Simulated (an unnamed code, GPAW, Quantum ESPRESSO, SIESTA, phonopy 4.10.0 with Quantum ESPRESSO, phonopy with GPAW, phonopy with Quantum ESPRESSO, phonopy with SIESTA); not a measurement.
**CrO2 (P-6m2): frozen phonons in the unit cell**

Wanted: relaxed cell and Γ modes of CrO2 (P-6m2), from more than one program.

Main program and level: Quantum ESPRESSO 7.5; DFT LDA, scalar-relativistic, plane waves, PseudoDojo norm-conserving pseudopotentials (first level).

## 1. The structure

The cell holds 3 atoms: 1 Cr and 2 O. Cell: a = 2.720 Å, b = 2.720 Å, c = 20.000 Å, α = 90.0°, β = 90.0°, γ = 120.0°. Vacuum lies along c.

As a file:

```cif
data_structure
_symmetry_space_group_name_H-M 'P 1'
_symmetry_Int_Tables_number 1
_cell_length_a 2.7200
_cell_length_b 2.7200
_cell_length_c 20.0000
_cell_angle_alpha 90.000
_cell_angle_beta 90.000
_cell_angle_gamma 120.000
_cell_volume 128.14
loop_
_atom_site_label
_atom_site_type_symbol
_atom_site_fract_x
_atom_site_fract_y
_atom_site_fract_z
_atom_site_occupancy
Cr1 Cr 0.33333 0.66667 0.50000 1
O2 O 0.66667 0.33333 0.56125 1
O3 O 0.66667 0.33333 0.43875 1
```

## 2. A first look

A cheap run with smearing and empty bands tells whether the crystal has a gap and keeps its moments, which sets the smearing width and the k meshes later on.

This step: DFT LDA, scalar-relativistic, plane waves, PAW; PAW set soft_1 (unnamed code).

The input, input.yaml:

```yaml
crystal:
  lattice:
    - [2.72, 0.0, 0.0]
    - [-1.36, 2.35559, 0.0]
    - [0.0, 0.0, 20.0]
  atoms:
    - { symbol: Cr, position: [0.333333, 0.666667, 0.5], spin: 2.0 }
    - { symbol: O, position: [0.666667, 0.333333, 0.56125] }
    - { symbol: O, position: [0.666667, 0.333333, 0.43875] }
kpoints:
  mp_grid: { grid: [9, 9, 1] }
hamiltonian:
  xc: lda
  pseudopotentials: { kind: paw, paw: { folder: soft_1 }, xc_functional: pbe }
scf:
  occupations: { method: gaussian, width: 0.1 }
output:
  forces: true
  stress: true
  eigenvalues: true
  populations: true
magnetization:
  spin_polarized: true
```

Run with:

```sh
$ dft run input.yaml --threads 2 --pin off --max-ram 5120MiB --backend cpu --events-out ev --progress --plain --runs-dir out
```

Numbers of over 12 decimals in the logs are rounded to 6 here.

The log of the run:

```text
Warning: the atoms were moved onto the symmetric positions of the space group found under crystal.symmetry.tolerance 1.0e-5 (fractional; no operation is sought that the atoms, as they stand in a round, miss by more than twice it, and no atom is moved by as much as it), and the run uses the moved positions. Before a round's move an operation carried an atom to 3.63e-6 Å from where it should land, the largest such dist [...]
Engine: dft, aarch64-unknown-linux-gnu
Pseudopotentials: kind: paw
Pseudopotential: Cr, paw, valence charge 14, recommended cutoff 420 eV (normal), soft_1/Cr.paw
Pseudopotential: O, paw, valence charge 6, recommended cutoff 420 eV (normal), soft_1/O.paw
Functional definition: SPW92
  exchange = slater_x
  correlation = pw_c
Crystal: 3 atoms, lattice volume = 128.144 Å³
Basis set: ecut = 420 eV, 2521 PW (Γ)
[...]
atom   3  O     -0.00000000    -0.00000000     3.10431610
  max |Σ_I F_I| component: 8.33e-17 eV/Å
--- Stress (GPa, compression-positive) ---
       -9.137492       0.000000       0.000000
        0.000000      -9.137492       0.000000
        0.000000       0.000000      -9.501553
  P = ⅓ Tr σ = -9.2588 GPa (-92.588 kbar)
--- Band table (eV; the first three rows and the last of 24) ---
  k-point 0 ↑: bands = [... 9 lower, -6.5950, -6.5950, -6.1274, -3.8826, -2.5000, -2.5000, -2.4013, -2.4013, ... 1 higher]
  k-point 1 ↑: bands = [... 9 lower, -7.1028, -6.8059, -5.8539, -4.1234, -2.5728, -2.5336, -2.4947, -2.2144, ... 1 higher]
  k-point 2 ↑: bands = [... 9 lower, -7.2680, -7.1756, -5.8598, -4.7152, -2.7365, -2.5053, -2.3937, -1.8181, ... 1 higher]
  k-point 11 ↓: bands = [... 9 lower, -8.3217, -7.3835, -6.5442, -4.8235, -3.4073, -1.9928, -1.6263, -1.2442, ... 1 higher]
--- Löwdin populations: 3 sites ---
  site symbol       q [e]    m [muB]
     0     Cr     13.0145     0.0000
     1      O      6.4215    -0.0000
     2      O      6.4215    -0.0000
  spilling = 0.005478 (of n_electrons = 26.000000)
[key lines of the parts left out:]
SCF converged after 12 iterations
Magnetization: 0.0000 μB (13.0000 up, 13.0000 down)
Free energy (F): -4433.291175 eV
Fermi energy:    -3.651739 eV
```

The job ended after 5.5 s (2 threads of Arm Neoverse V2, shared host; peak memory 0.35 GiB; 9.7 s of CPU time).

Numbers from this step:

* gap on the k-mesh: 0.4753 eV
* gap by spin: 0.4753, 0.4753 eV
* area per atom: 2.136 Å²

A gap of 0.48 eV opens on this mesh, so the crystal is taken as an insulator.

## 3. Relaxing the cell, Quantum ESPRESSO LDA

A level has its own equilibrium cell, which is sought here; levels that aren't relaxed below take the first one's cell. Plane waves with PseudoDojo NC potentials: the basis doesn't move with the atoms and converges with the cutoff.

This step: DFT LDA, scalar-relativistic, plane waves, PseudoDojo norm-conserving pseudopotentials (Quantum ESPRESSO 7.5).

The input, relax.py:

```python
import os
import numpy as np
from ase.io import read, write
from ase.calculators.espresso import Espresso, EspressoProfile
from ase.constraints import FixSymmetry
from ase.optimize import BFGS
from ase.filters import FrechetCellFilter

def calculator(label):
    return Espresso(profile=EspressoProfile(command='mpirun -n 2 pw.x -nk 2', pseudo_dir=os.path.abspath('pseudo')), directory=label,
                    pseudopotentials={'Cr': 'Cr.upf', 'O': 'O.upf'}, kpts=(12, 12, 1),
                    input_data=dict(ecutwfc=98.0, ecutrho=392.0, occupations='smearing', smearing='gaussian', degauss=0.002, conv_thr=1e-10,
                                    mixing_beta=0.7, electron_maxstep=200, tprnfor=True, tstress=True))

atoms = read('POSCAR')
atoms.set_constraint(FixSymmetry(atoms, symprec=1e-3))
atoms.calc = calculator('relax')
opt = BFGS(FrechetCellFilter(atoms, mask=[1, 1, 0, 0, 0, 1]), trajectory='relax.traj')
if not opt.run(fmax=0.002, steps=80):
    raise RuntimeError('relaxation not converged')
print('cell', atoms.cell.cellpar().round(4), 'volume per atom', round(atoms.get_volume() / len(atoms), 4))
```

The input, POSCAR:

```
Cr O 
 1.0000000000000000
     2.7200000000000002    0.0000000000000000    0.0000000000000000
    -1.3600000000000001    2.3555899999999999    0.0000000000000000
     0.0000000000000000    0.0000000000000000   20.0000000000000000
 Cr  O  
   1   2
Direct
  0.3333330000000000  0.6666670000000000  0.5000000000000000
  0.6666670000000000  0.3333330000000000  0.5612500000000001
  0.6666670000000000  0.3333330000000000  0.4387500000000000
```

Run with:

```sh
$ python relax.py
```

The log of the run:

```text
[clock times left out]
Step          Energy          fmax
BFGS:    0    -3318.960584        3.121798
BFGS:    1    -3319.343516        1.971270
BFGS:    2    -3319.617963        1.717160
BFGS:    3    -3319.674368        0.666069
BFGS:    4    -3319.696158        0.526637
BFGS:    5    -3319.721425        0.039348
BFGS:    6    -3319.721468        0.005839
BFGS:    7    -3319.721469        0.000244
cell [  2.5663   2.5663  20.      90.      90.     120.    ] volume per atom 38.0242
```

Step by step:

```
step  energy less that of the first step (eV)  largest force (eV/Å)  volume (Å³)
   1                                   0.0000                3.1218       128.14
   2                                  -0.3829                1.9592       125.20
   3                                  -0.6574                1.7172       117.48
   4                                  -0.7138                0.4141       118.48
   5                                  -0.7356                0.1976       117.38
   6                                  -0.7608                0.0393       114.10
   7                                  -0.7609                0.0058       114.08
   8                                  -0.7609                0.0000       114.07
```

```
cell as run  before  after  change
      a (Å)   2.720  2.566  -5.7 %
      b (Å)   2.720  2.566  -5.7 %
```

The atoms that moved most (Å, along periodic axes as changes of fractional coordinates times the final cell, across vacuum about the mean position):

```
atom     dx     dy      dz  length
  O2  0.000  0.000  -0.086   0.086
  O3  0.000  0.000   0.086   0.086
```

Final coordinates:

```cif
data_structure
_symmetry_space_group_name_H-M 'P 1'
_symmetry_Int_Tables_number 1
_cell_length_a 2.5663
_cell_length_b 2.5663
_cell_length_c 20.0000
_cell_angle_alpha 90.000
_cell_angle_beta 90.000
_cell_angle_gamma 120.000
_cell_volume 114.07
loop_
_atom_site_label
_atom_site_type_symbol
_atom_site_fract_x
_atom_site_fract_y
_atom_site_fract_z
_atom_site_occupancy
Cr1 Cr 0.33333 0.66667 0.50000 1
O2 O 0.66667 0.33333 0.55693 1
O3 O 0.66667 0.33333 0.44307 1
```

Worked out from the results:

* area per atom: 1.901 Å²

The cutoff is raised for this step, since the stress converges more slowly than the forces and a low one would shrink the cell.

## 4. Displaced cells, Quantum ESPRESSO LDA (own cell)

At the zone centre all cells move alike, so single atoms of the unit cell are moved, by 0.02 Å along the few directions that symmetry leaves unlike. In this tall cell the chosen directions point almost along c, so the in-plane shifts are only some thousandths of an Å and the in-plane and shear modes carry more noise.

The input, forces.py:

```python
import os
import numpy as np
from ase.io import read, write
from ase.calculators.espresso import Espresso, EspressoProfile
from glob import glob

def calculator(label):
    return Espresso(profile=EspressoProfile(command='mpirun -n 2 pw.x -nk 2', pseudo_dir=os.path.abspath('pseudo')), directory=label,
                    pseudopotentials={'Cr': 'Cr.upf', 'O': 'O.upf'}, kpts=(12, 12, 1),
                    input_data=dict(ecutwfc=86.0, ecutrho=344.0, occupations='smearing', smearing='gaussian', degauss=0.002, conv_thr=1e-10,
                                    mixing_beta=0.7, electron_maxstep=200, tprnfor=True, tstress=False))

forces = []
for name in sorted(glob('POSCAR-*')):
    atoms = read(name, format='vasp')
    atoms.calc = calculator(name.replace('POSCAR', 'disp'))
    forces.append(atoms.get_forces())
    print(name, 'energy', round(atoms.get_potential_energy(), 6), 'eV  largest force', round(float(abs(forces[-1]).max()), 5), 'eV/A', flush=True)
np.save('forces.npy', np.array(forces))
```

The input, POSCAR:

```
Cr O 
 1.0000000000000000
     2.5663188144282163    0.0000000000000000    0.0000000000000000
    -1.2831594072141081    2.2224972875047979    0.0000000000000000
     0.0000000000000000    0.0000000000000000   20.0000000000000000
 Cr  O  
   1   2
Direct
  0.3333333333333334  0.6666666666666667  0.5000000000000000
  0.6666666666666666  0.3333333333333334  0.5569347000000001
  0.6666666666666666  0.3333333333333334  0.4430653000000000
```

The input, displace.py:

```python
import phonopy
from phonopy.interface.calculator import read_crystal_structure, write_supercells_with_displacements

cell, info = read_crystal_structure('POSCAR', interface_mode='vasp')
ph = phonopy.Phonopy(cell, supercell_matrix=[1, 1, 1], primitive_matrix='P')
ph.generate_displacements(distance=0.02)
write_supercells_with_displacements('vasp', ph.supercell, ph.supercells_with_displacements)
ph.save('phonopy_disp.yaml')
print(len(ph.supercells_with_displacements), 'displaced supercells of', len(ph.supercell), 'atoms')
```

Run with:

```sh
$ python displace.py
$ python forces.py
```

The log of the run:

```text
POSCAR-001 energy -3319.708851 eV  largest force 1.00058 eV/A
POSCAR-002 energy -3319.712938 eV  largest force 0.58913 eV/A
POSCAR-003 energy -3319.712743 eV  largest force 0.61824 eV/A
```

The largest force components lie between 0.59 and 1.0 eV/Å.

## 5. From forces to phonons, Quantum ESPRESSO LDA (own cell)

Forces over shifts give the constants, symmetry fills in the rest, and the drift of the forces is removed so that the acoustic modes vanish at Γ.

The input, phonons.py:

```python
import numpy as np
import phonopy

ph = phonopy.load('phonopy_disp.yaml', produce_fc=False, is_nac=False)
f = np.load('forces.npy')
ph.forces = f - f.mean(axis=1, keepdims=True)
ph.produce_force_constants()
ph.symmetrize_force_constants()
ph.run_qpoints([[0, 0, 0]])
print('THz', np.round(ph.qpoints.frequencies[0], 3))
ph.set_irreps([0, 0, 0], degeneracy_tolerance=0.05)
ph.show_irreps()
```

Run with:

```sh
$ python phonons.py
```

The log of the run:

```text
THz [-0.     0.     0.    14.869 14.869 19.058 19.058 23.331 24.948]

-------------------------------
  Irreducible representations
-------------------------------
q-point: [0. 0. 0.]
Point group: -6m2
Point group at q-point: -6m2

Original rotation matrices:

     1         2         3         4         5         6
 --------  --------  --------  --------  --------  --------
  1  0  0  -1  1  0   0 -1  0   1  0  0  -1  1  0   0 -1  0
  0  1  0  -1  0  0   1 -1  0   0  1  0  -1  0  0   1 -1  0
  0  0  1   0  0 -1   0  0  1   0  0 -1   0  0  1   0  0 -1

     7         8         9        10        11        12
 --------  --------  --------  --------  --------  --------
  0 -1  0   1  0  0  -1  1  0   0 -1  0   1  0  0  -1  1  0
 -1  0  0   1 -1  0   0  1  0  -1  0  0   1 -1  0   0  1  0
  0  0 -1   0  0  1   0  0 -1   0  0  1   0  0 -1   0  0  1

Transformation matrix:

 1.000  0.000  0.000
 0.000  1.000  0.000
 0.000  0.000  1.000

Rotation matrices after transformation matrix:

     E        S3        C3        sgh       C3        S3
 --------  --------  --------  --------  --------  --------
  1  0  0  -1  1  0   0 -1  0   1  0  0  -1  1  0   0 -1  0
  0  1  0  -1  0  0   1 -1  0   0  1  0  -1  0  0   1 -1  0
  0  0  1   0  0 -1   0  0  1   0  0 -1   0  0  1   0  0 -1

    C'2       sgv       C'2       sgv       C'2       sgv
 --------  --------  --------  --------  --------  --------
  0 -1  0   1  0  0  -1  1  0   0 -1  0   1  0  0  -1  1  0
 -1  0  0   1 -1  0   0  1  0  -1  0  0   1 -1  0   0  1  0
  0  0 -1   0  0  1   0  0 -1   0  0  1   0  0 -1   0  0  1

Character table:

  1 (  -0.000): Not found. Try adjusting tolerance value in IRREPS.
    ( 3,   0.0) ( 2, 180.0) ( 0,   0.0) ( 1,   0.0) ( 0,   0.0) ( 2, 180.0)
    ( 1, 180.0) ( 1,   0.0) ( 1, 180.0) ( 1,   0.0) ( 1, 180.0) ( 1,   0.0)

  4 (  14.869): E''
    ( 2,   0.0) ( 1,   0.0) ( 1, 180.0) ( 2, 180.0) ( 1, 180.0) ( 1,   0.0)
    ( 0,   0.0) ( 0,   0.0) ( 0,   0.0) ( 0,   0.0) ( 0,   0.0) ( 0,   0.0)

  6 (  19.058): E'
    ( 2,   0.0) ( 1, 180.0) ( 1, 180.0) ( 2,   0.0) ( 1, 180.0) ( 1, 180.0)
    ( 0,   0.0) ( 0,   0.0) ( 0,   0.0) ( 0,   0.0) ( 0,   0.0) ( 0,   0.0)

  8 (  23.331): A1'
    ( 1,   0.0) ( 1,   0.0) ( 1,   0.0) ( 1,   0.0) ( 1,   0.0) ( 1,   0.0)
    ( 1,   0.0) ( 1,   0.0) ( 1,   0.0) ( 1,   0.0) ( 1,   0.0) ( 1,   0.0)

  9 (  24.948): A2''
    ( 1,   0.0) ( 1, 180.0) ( 1,   0.0) ( 1, 180.0) ( 1,   0.0) ( 1, 180.0)
    ( 1, 180.0) ( 1,   0.0) ( 1, 180.0) ( 1,   0.0) ( 1, 180.0) ( 1,   0.0)
```

Worked out from the results:

| Item | Value |
| --- | --- |
| highest optical zone-centre mode (no LO-TO term) | 832.2 cm⁻¹ |
| lowest optical zone-centre mode | 496.0 cm⁻¹ |

No LO-TO term; unit eigenvectors of the mass-weighted matrix. Modes at Γ, with each element's share of the kinetic energy:

```
mode  frequency (cm⁻¹)  Cr %  O %
   1               0.0    62   38
   2               0.0    62   38
   3               0.0    62   38
   4             496.0     0  100
   5             496.0     0  100
   6             635.7    38   62
   7             635.7    38   62
   8             778.2     0  100
   9             832.2    38   62
```

Displacements in mode 4 (496.0 cm⁻¹), the largest set to 1:
```
Cr1  0.00  0.00  0.00
O2   1.00  0.08  0.00
O3  -1.00 -0.08  0.00
```

Displacements in mode 7 (635.7 cm⁻¹), the largest set to 1:
```
Cr1  0.62  0.37  0.00
O2  -1.00 -0.61  0.00
O3  -1.00 -0.61  0.00
```

The lowest optical mode at Γ lies at 496 cm⁻¹.

## 6. The level's own cell, GPAW LDA

A level has its own equilibrium cell, which is sought here; levels that aren't relaxed below take the first one's cell. Plane waves don't move with the atoms and converge with the cutoff; the PAW setups add fixed atomic parts.

This step: DFT LDA, scalar-relativistic, plane waves, GPAW PAW setups (GPAW 26.7.0).

The input, relax.py:

```python
import os
import numpy as np
from ase.io import read, write
from gpaw import GPAW, PW, FermiDirac
from ase.constraints import FixSymmetry
from ase.optimize import BFGS
from ase.filters import FrechetCellFilter

def calculator(label):
    return GPAW(mode=PW(850), xc='LDA', kpts={'size': (15, 15, 1), 'gamma': True}, occupations=FermiDirac(0.01),
                convergence={'forces': 1e-4, 'density': 1e-7}, maxiter=200, txt=label + '.txt')

atoms = read('POSCAR')
atoms.set_constraint(FixSymmetry(atoms, symprec=1e-3))
atoms.calc = calculator('relax')
opt = BFGS(FrechetCellFilter(atoms, mask=[1, 1, 0, 0, 0, 1]), trajectory='relax.traj')
if not opt.run(fmax=0.002, steps=80):
    raise RuntimeError('relaxation not converged')
print('cell', atoms.cell.cellpar().round(4), 'volume per atom', round(atoms.get_volume() / len(atoms), 4))
```

POSCAR is that of step 4.

Run with:

```sh
$ mpirun -n 2 gpaw python relax.py
```

The log of the run:

```text
[clock times left out]
Step          Energy          fmax
BFGS:    0      -27.773732        0.429376
BFGS:    1      -27.778696        0.178186
BFGS:    2      -27.780117        0.044008
BFGS:    3      -27.780198        0.031743
BFGS:    4      -27.780343        0.012636
BFGS:    5      -27.780354        0.002923
BFGS:    6      -27.780355        0.000104
cell [  2.5752   2.5752  20.      90.      90.     120.    ] volume per atom 38.2882
cell [  2.5752   2.5752  20.      90.      90.     120.    ] volume per atom 38.2882
```

Step by step:

```
step  energy less that of the first step (eV)  largest force (eV/Å)  volume (Å³)
   1                                   0.0000                0.4294       114.07
   2                                  -0.0050                0.1782       114.32
   3                                  -0.0064                0.0174       114.59
   4                                  -0.0065                0.0232       114.65
   5                                  -0.0066                0.0126       114.85
   6                                  -0.0066                0.0029       114.87
   7                                  -0.0066                0.0001       114.86
```

```
cell as run  before  after  change
      a (Å)   2.566  2.575  +0.3 %
      b (Å)   2.566  2.575  +0.3 %
```

The relaxed structure:

```
CELL_PARAMETERS angstrom
2.57521 0.00000 0.00000
-1.28761 2.23020 0.00000
0.00000 0.00000 20.00000
ATOMIC_POSITIONS crystal
Cr 0.33333 0.66667 0.50000
O 0.66667 0.33333 0.55741
O 0.66667 0.33333 0.44259
```

Numbers from this step:

| Property | Result |
| --- | --- |
| area per atom | 1.914 Å² |

The cutoff is raised for this step, since the stress converges more slowly than the forces and a low one would shrink the cell.

## 7. Displaced cells, GPAW LDA (own cell)

In this tall cell the chosen directions point almost along c, so the in-plane shifts are only some thousandths of an Å and the in-plane and shear modes carry more noise.

The input, forces.py:

```python
import os
import numpy as np
from ase.io import read, write
from gpaw import GPAW, PW, FermiDirac
from glob import glob
from ase.parallel import parprint, world

def calculator(label):
    return GPAW(mode=PW(650), xc='LDA', kpts={'size': (15, 15, 1), 'gamma': True}, occupations=FermiDirac(0.01),
                convergence={'forces': 1e-4, 'density': 1e-7}, maxiter=200, txt=label + '.txt')

forces = []
for name in sorted(glob('POSCAR-*')):
    atoms = read(name, format='vasp')
    atoms.calc = calculator(name.replace('POSCAR', 'disp'))
    forces.append(atoms.get_forces())
    parprint(name, 'energy', round(atoms.get_potential_energy(), 6), 'eV  largest force', round(float(abs(forces[-1]).max()), 5), 'eV/A', flush=True)
if world.rank == 0:
    np.save('forces.npy', np.array(forces))
```

The input, POSCAR:

```
Cr O 
 1.0000000000000000
     2.5752107579111385    0.0000000000000000    0.0000000000000000
    -1.2876053789555690    2.2301979364500237    0.0000000000000000
     0.0000000000000000    0.0000000000000000   20.0000000000000000
 Cr  O  
   1   2
Direct
  0.3333333333333333  0.6666666666666666  0.5000000000000000
  0.6666666666666666  0.3333333333333333  0.5574148000000000
  0.6666666666666666  0.3333333333333333  0.4425852000000000
```

displace.py is that of step 4.

Run with:

```sh
$ python displace.py
$ mpirun -n 2 gpaw python forces.py
```

The log of the run:

```text
POSCAR-001 energy -27.683117 eV  largest force 1.01061 eV/A
POSCAR-002 energy -27.687561 eV  largest force 0.5794 eV/A
POSCAR-003 energy -27.686707 eV  largest force 0.64203 eV/A
```

Worked out from the results:

```
net force left over, by displaced cell : 1.00e-4, 0.00622, 0.00573 eV/Å
```

The largest force components lie between 0.58 and 1.0 eV/Å. The forces are taken at 650 eV, well under the cutoff of the relaxation, so they carry a larger basis error.

(Part 1 of 2 ends here.)

[Host names and launcher messages were left out of these logs when they were recorded.]

[Logs are printed without paths, hosts, clocks, repeated set-up lines and the standing remarks that a program may print on its own settings, such as how far it seeks lower states.]

[Hosts, paths, dates, database ids (printed as entryN), source tags and the programs' standing remarks are cut or masked in the printed files.]
